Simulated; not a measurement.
## 1T-CdF2 5 layers, AA: dipole of the cell against applied field, fitted and tested on a withheld row

System: 1T-CdF2 5 layers, AA, 10 F and 5 Cd in the cell. Cell as run: a = 3.537, b = 3.537, c = 36.956 Å, angles 90.0, 90.0, 120.0°, 15 atoms. From the study “5-layer 1T-CdF2 (AA) in a perpendicular field”.

Method: plane-wave DFT, PBE-D3(BJ), built-in PAW; response to a field along the normal, atoms held. The program's warnings: xc potential rough in thin density. Semilocal functionals give gaps that are too small, and excitons are not included. Spin-orbit coupling is left out, which matters for the bands of elements this heavy.

Computed values, one withheld:

| applied field (V/Å) | dipole of the cell (e·Å) |
| --- | --- |
| -0.05 | -0.0352 |
| 0 | 0.0000 |
| 0.05 | 0.0352 |
| 0.1 | 0.0704 |
| 0.2 | ? |
| 0.3 | 0.2114 |

Q: Fit the rows given and predict the dipole of the cell at applied field = 0.2 V/Å.

**Law.** In a weak field the induced dipole is proportional to the field, so the points should lie on a straight line whose intercept is the permanent dipole. In symbols, p = c0 + c1 F, with dipole of the cell in e·Å.

**Fit.** Least squares on 5 rows: the means are 0.08 for F and 0.05636 for the value; the sums about the means are Sxx = 0.073 and Sxy = 0.051436. So c1 = Sxy/Sxx = 0.704603 and c0 = 0.05636 − c1 × 0.08 = -8.2192e-6.

| applied field (V/Å) | computed | fit | computed − fit |
| --- | --- | --- | --- |
| -0.05 | -0.0352 | -0.03524 | 0.00004 |
| 0 | 0.0000 | -0.00001 | 0.00001 |
| 0.05 | 0.0352 | 0.03522 | -0.00002 |
| 0.1 | 0.0704 | 0.07045 | -0.00005 |
| 0.3 | 0.2114 | 0.21137 | 0.00003 |

The slope, 0.705 e Å²/V, is the response of the cell; times 14.40 eV Å it is a polarisability volume α of 10.1 Å³. Over the cell's area of 10.84 Å², 4πα/A = 11.8 Å, which in a slab model is d (1 − 1/ε).

**Prediction.** At applied field = 0.2 V/Å the law predicts 0.14091 e·Å. The computed value is 0.1409 e·Å, within one unit of its last digit of the prediction. The row lies between fitted rows, so this is an interpolation. The miss is of the size of the rounding of the printed values.

Wall times in the study that this comes from, which may hold more runs than are used here (PBE-D3(BJ), CdF2, 15 atoms, k-mesh 18×18×1, cutoff 420 eV), all on 4 threads of Arm Neoverse V1, shared host:

| run | runs | wall time |
| --- | --- | --- |
| SCF, bands and DOS | 2 | 2.4 to 2.6 min each |
| SCF and bands | 4 | 2.1 min each |

[Hosts, paths, dates, database ids (printed as entryN), source tags and the programs' standing remarks are cut or masked in the printed files.]

[Maps of the electrostatic potential energy from the program leave out the sawtooth potential of an applied field or a dipole correction, so their vacuum need not be flat; planar profiles and work functions include it.]
